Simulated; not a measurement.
# I(V) of Zn(0001) / 5.0 Å / 5 layers Os(0001) / 4.5 Å / Zn(0001), part 2 of 2

How does Zn(0001) / 5.0 Å / 5 layers Os(0001) / 4.5 Å / Zn(0001) conduct as the bias rises, and where does the voltage fall?

unnamed code; plane-wave DFT, PBE, PAW files; density and current solved under bias between two reservoirs (Landauer), atoms on ideal sites; PAW set soft_1.

So far. Step 2 (With a voltage probe of 100 meV): The biased cycles converged, and the potential of a lead differs from one period to the next by at most 59 meV, more than the few hundredths of an eV wanted.

**3. Coherent transport alone**

The probe is taken away, which leaves coherent transport: elastic scattering and the film's resonances stay, the loss of phase and energy in the film goes, and states bound in the film are filled by rule, by the side they lie on.

File input.yaml:

```yaml
crystal:
  lattice:
    - [2.6648, 0.0, 0.0]
    - [-1.3324, 2.307784496, 0.0]
    - [0.0, 0.0, 77.1148901553]
  atoms:
    - { symbol: Zn, position: [0.3333333333, 0.6666666667, 0.0907736494] }
    - { symbol: Zn, position: [0.6666666667, 0.3333333333, 0.1228472216] }
    - { symbol: Zn, position: [0.3333333333, 0.6666666667, 0.1549207938] }
    - { symbol: Zn, position: [0.6666666667, 0.3333333333, 0.1869943661] }
    - { symbol: Zn, position: [0.3333333333, 0.6666666667, 0.2190679383] }
    - { symbol: Zn, position: [0.6666666667, 0.3333333333, 0.2511415106] }
    - { symbol: Zn, position: [0.3333333333, 0.6666666667, 0.2832150828] }
    - { symbol: Zn, position: [0.6666666667, 0.3333333333, 0.315288655] }
    - { symbol: Zn, position: [0.3333333333, 0.6666666667, 0.3473622273] }
    - { symbol: Zn, position: [0.6666666667, 0.3333333333, 0.3794357995] }
    - { symbol: Os, position: [0.3333333333, 0.6666666667, 0.4442741205] }
    - { symbol: Os, position: [0.6666666667, 0.3333333333, 0.4737580183] }
    - { symbol: Os, position: [0.3333333333, 0.6666666667, 0.503241916] }
    - { symbol: Os, position: [0.6666666667, 0.3333333333, 0.5327258138] }
    - { symbol: Os, position: [0.3333333333, 0.6666666667, 0.5622097116] }
    - { symbol: Zn, position: [0.6666666667, 0.3333333333, 0.6205642005] }
    - { symbol: Zn, position: [0.3333333333, 0.6666666667, 0.6526377727] }
    - { symbol: Zn, position: [0.6666666667, 0.3333333333, 0.684711345] }
    - { symbol: Zn, position: [0.3333333333, 0.6666666667, 0.7167849172] }
    - { symbol: Zn, position: [0.6666666667, 0.3333333333, 0.7488584894] }
    - { symbol: Zn, position: [0.3333333333, 0.6666666667, 0.7809320617] }
    - { symbol: Zn, position: [0.6666666667, 0.3333333333, 0.8130056339] }
    - { symbol: Zn, position: [0.3333333333, 0.6666666667, 0.8450792062] }
    - { symbol: Zn, position: [0.6666666667, 0.3333333333, 0.8771527784] }
    - { symbol: Zn, position: [0.3333333333, 0.6666666667, 0.9092263506] }
kpoints:
  mp_grid: { grid: [8, 8, 1] }
hamiltonian:
  xc: pbe
  pseudopotentials: { kind: paw, paw: { folder: soft_1 } }
scf:
  occupations: { method: fermi_dirac, width: 0.1 }
  max_iter: 80
output:
  current_voltage:
    leads: [[4, 6], [19, 21]]
    bias: [0.5]
    kmesh: [16, 16]
    de: 0.036
    electrode_ends: [9, 15]
  write_potential: true
  write_density: true
  volumetric_format: npy
```

Started as:

```
> dft run input.yaml --threads 4 --pin off --max-ram 15360MiB --backend cpu --events-out ev --progress --plain --runs-dir out
```

Numbers of over 12 decimals in the logs are rounded to 6 here.

The log of the run:

```text
[...]
Crystal: 25 atoms, lattice volume = 474.240 Å³
Basis set: ecut = 420 eV, 9443 PW (Γ)
Bands: 192, of which v1, the nominal top of the filled ones, is band 160 counted from 1 (159 counted from 0)
Symmetry: 6 space group operations
[...]
k-points: 10 of 64 (time reversal used)
[...]
SCF iter   1: F=—  HF=-123318.187699 eV  |F-HF|=—  |Δ(HF+E_count)|=         —  Δρ=7.15e-2  dr2=4.28e3  ethr=3.10e-3  ⟨swp⟩=7.9  Hψ=9108  notcnv=0  defer=62
[...]
SCF iter  12: F=-123306.866441 eV  HF=-123306.866441 eV  |F-HF|=3.33e-9  |Δ(HF+E_count)|=   1.41e-8  Δρ=8.28e-7  dr2=6.43e-9  ethr=3.13e-11  ⟨swp⟩=2.9  Hψ=3696  notcnv=0
SCF 1 converged in 12 iterations: F = -123306.866441 eV  dr2 = 6.43e-9
[...]
bias +0 V, iteration  1: dr2 5.68e-2 eV, mean Fermi level 9.9051 eV
bias +0 V, iteration  2: dr2 9.88e-4 eV, mean Fermi level 9.9003 eV
bias +0 V, iteration  3: dr2 1.72e-3 eV, mean Fermi level 9.9017 eV
bias +0 V, iteration  4: dr2 3.39e-5 eV, mean Fermi level 9.9011 eV
bias +0 V, iteration  5: dr2 3.28e-6 eV, mean Fermi level 9.9011 eV
bias +0 V, iteration  6: dr2 4.21e-7 eV, mean Fermi level 9.9011 eV
bias +0 V, iteration  7: dr2 9.67e-8 eV, mean Fermi level 9.9011 eV
bias +0.5 V, iteration  1: dr2 8.82e1 eV, mean Fermi level 9.9868 eV
bias +0.5 V, iteration  2: dr2 2.02e1 eV, mean Fermi level 9.9505 eV
bias +0.5 V, iteration  3: dr2 4.36e-1 eV, mean Fermi level 9.9290 eV
bias +0.5 V, iteration  4: dr2 8.47e-2 eV, mean Fermi level 9.9244 eV
bias +0.5 V, iteration  5: dr2 2.40e-3 eV, mean Fermi level 9.9259 eV
bias +0.5 V, iteration  6: dr2 3.58e-4 eV, mean Fermi level 9.9262 eV
bias +0.5 V, iteration  7: dr2 2.30e-5 eV, mean Fermi level 9.9263 eV
bias +0.5 V, iteration  8: dr2 7.05e-6 eV, mean Fermi level 9.9264 eV
bias +0.5 V, iteration  9: dr2 2.42e-6 eV, mean Fermi level 9.9264 eV
bias +0.5 V, iteration 10: dr2 3.05e-7 eV, mean Fermi level 9.9264 eV
bias +0.5 V, iteration 11: dr2 7.95e-8 eV, mean Fermi level 9.9264 eV
transmission: 186 of 1860 steps passed
transmission: 372 of 1860 steps passed
[...]
transmission: 1860 of 1860 steps passed
[...]
SCF converged after 12 iterations
Free energy (F): -123306.866441 eV
[...]
Internal energy: -123306.540186 eV  (E = F + TS)
E sigma→0 (E₀):  -123306.703313 eV
Entropy (-TS):   -0.326255 eV (-13.050 meV/atom)
Fermi energy:    9.906504 eV
[...]
--- Band table (eV; the first three rows and the last of 10) ---
  k-point 0: bands = [... 156 lower, 7.3861, 7.6727, 7.6727, 7.7636, 7.7636, 8.3662, 8.4135, 9.1362, ... 28 higher]
  k-point 1: bands = [... 156 lower, 7.5769, 7.5905, 7.8105, 8.1609, 8.3257, 8.3446, 8.4677, 8.9022, ... 28 higher]
  k-point 2: bands = [... 156 lower, 8.4554, 8.6696, 8.9197, 9.1783, 9.2429, 9.2613, 9.3644, 9.7664, ... 28 higher]
  k-point 9: bands = [... 156 lower, 10.1759, 10.1936, 10.1958, 10.6248, 10.6817, 10.7700, 11.3147, 11.3176, ... 28 higher]
--- Current–voltage curve ---
[...]
electrodes : end at 29.26 and 47.85 Å
  density    : 228 bands, filled at a thermal energy of 1.000e-1 eV; current at 300 K
[...]
At 0 V the conductance is 9.1033e-7 S, 1.4803e13 S/m².
  At 0.5 V, more electrons lie in bound states, which couple to no lead and are filled by their side, than have moved since 0 V: before a thin film that holds them the field can be low. See output.current_voltage.electrode_ends.
```

Wall time 6.3 min (4 threads of Arm Neoverse V1, shared host); peak memory 2.8 GiB.

Numbers from this step:

| Property | Result |
| --- | --- |
| conductance at 0 V | 1.48e13 S/m² |
| conductance at 0 V per cell | 0.01175 G₀ |
| voltage drop at 0.5 V | 0.4923 V |
| I/V at the lowest positive bias, per cell | 0.02623 G₀ |

Cell area 6.150 Å². Table of current through one cell, I by bias:

```
bias (V)  current through one cell, I (μA)
   0.000                                 0
   0.500                              1.02
```

Curves for up to five of the biases; the window between the two Fermi levels is ±V/2. The transmission per spin, zone mean by energy, zero at the mean Fermi level; read off at these points:

```
energy (eV)      0 V    0.5 V
     -0.540        -   0.0185
     -0.504        -  0.00967
     -0.468        -  0.00759
     -0.432        -  0.00675
     -0.396        -  0.00716
     -0.360        -   0.0123
     -0.324        -   0.0273
     -0.288  0.00835   0.0334
     -0.252  0.00895   0.0172
     -0.216   0.0193  0.00482
     -0.180   0.0325  0.00321
     -0.144   0.0172  0.00308
     -0.108   0.0161  0.00605
     -0.072  0.00735  0.00820
     -0.036   0.0391  0.00717
      0.000  0.00333   0.0451
      0.036  0.00726   0.0145
      0.072  0.00853   0.0145
      0.108  0.00852   0.0349
      0.144   0.0226   0.0708
      0.180   0.0243   0.0755
      0.216   0.0172   0.0688
      0.252   0.0466   0.0306
      0.288   0.0634   0.0194
      0.324        -   0.0211
      0.360        -   0.0395
      0.396        -   0.0735
      0.432        -   0.0495
      0.468        -   0.0225
      0.504        -   0.0129
      0.540        -  0.00921
```

The open channels of the leads at 0 V, zone mean by energy, zero at the Fermi level:

```
energy (eV)  channels left  channels right
     -0.288          0.730           0.730
     -0.252          0.730           0.730
     -0.216          0.730           0.730
     -0.180          0.730           0.730
     -0.144          0.730           0.730
     -0.108          0.684           0.684
     -0.072          0.684           0.684
     -0.036          0.684           0.684
      0.000          0.660           0.660
      0.036          0.660           0.660
      0.072          0.660           0.660
      0.108          0.660           0.660
      0.144          0.637           0.637
      0.180          0.637           0.637
      0.216          0.637           0.637
      0.252          0.602           0.602
      0.288          0.566           0.566
```

The Hartree potential energy less that at 0 V, planar mean, 0.5 V oscillates, so the rows of the table below give means over windows of 2 Å about each position, cut where the curve ends. Its maxima inside the range that stand out by 2 % of the span (Å: eV): 8.3: 0.276, 37.1: -0.105, 40.3: -0.103, 44.5: -0.0965. Its minima: 34.2: -0.149, 38.9: -0.155, 43.2: -0.150, 66.7: -0.225.

Table of Hartree potential energy less that at 0 V, planar mean, 0.5 V by z; means over each step:

z (Å), Hartree potential energy less that at 0 V, planar mean, 0.5 V (eV) and a bar from the least value:
```
        0      0.042 ################
        2      0.113 ####################
        4      0.206 ##########################
        6      0.269 ##############################
        8      0.275 ##############################
       10      0.275 ##############################
       12      0.275 ##############################
       14      0.274 ##############################
       16      0.273 ##############################
       18      0.272 ##############################
       20      0.271 ##############################
       22      0.272 ##############################
       24      0.272 ##############################
       26      0.271 ##############################
       28      0.270 ##############################
       30      0.248 ############################
       32      0.038 ################
       34     -0.119 ######
       36     -0.112 #######
       38     -0.128 ######
       40     -0.118 ######
       42     -0.117 ######
       44     -0.120 ######
       46     -0.163 ####
       48     -0.218 
       50     -0.223 
       52     -0.222 
       54     -0.222 
       56     -0.221 
       58     -0.218 
       60     -0.219 
       62     -0.223 
       64     -0.224 
       66     -0.225 
       68     -0.225 
       70     -0.222 
       72     -0.200 #
       74     -0.127 ######
       76     -0.035 ###########
```

The conductance at 0 V is 1.5e13 S/m², 42 % under the 2.6e13 S/m² of the last finished run.

**4. What came out**

```yaml
conductance_at_0_v_with_the_probe: 2.6e13 S/m²
current_density_at_0p5_v_with_the_probe: 1.66e13 A/m²
voltage_drop_at_0p5_v_with_the_probe: 0.492 V
```

**Reading.** With the voltage probe the junction passes 1.7e13 A/m² at 0.5 V and has a conductance of 2.6e13 S/m² at 0 V. With 0.020 G0 per surface cell the junction is in the tunnelling regime. 98.3 % of the bias falls between the cuts in the two leads at 0.5 V, the rest at the reservoirs. The conductance at 0 V is 0.77 times I/V at 0.5 V: with the probe the transmission lists the coherent part alone, so this isn't traced here. The leads' potential fails to repeat by up to 59 meV, more than the few hundredths of an eV wanted. On every other k-point the current with the probe differs by up to 18 % (at 0.5 V), so the mesh isn't converged. On every other k-point the current without the probe differs by up to 19 % (at 0.5 V), so the mesh isn't converged. With the voltage probe the current at 0.5 V is 1.01 times that of coherent transport alone, a difference no larger than the currents' own change on the half mesh. Spin-orbit coupling is left out, which matters for Os. Os(0001) is compressed by 2.5 % in plane to fit Zn(0001), at its own atomic volume.

[Logs are printed without paths, hosts, clocks, repeated set-up lines and the standing remarks that a program may print on its own settings, such as how far it seeks lower states.]

[Hosts, paths, dates, database ids (printed as entryN), source tags and the programs' standing remarks are cut or masked in the printed files.]
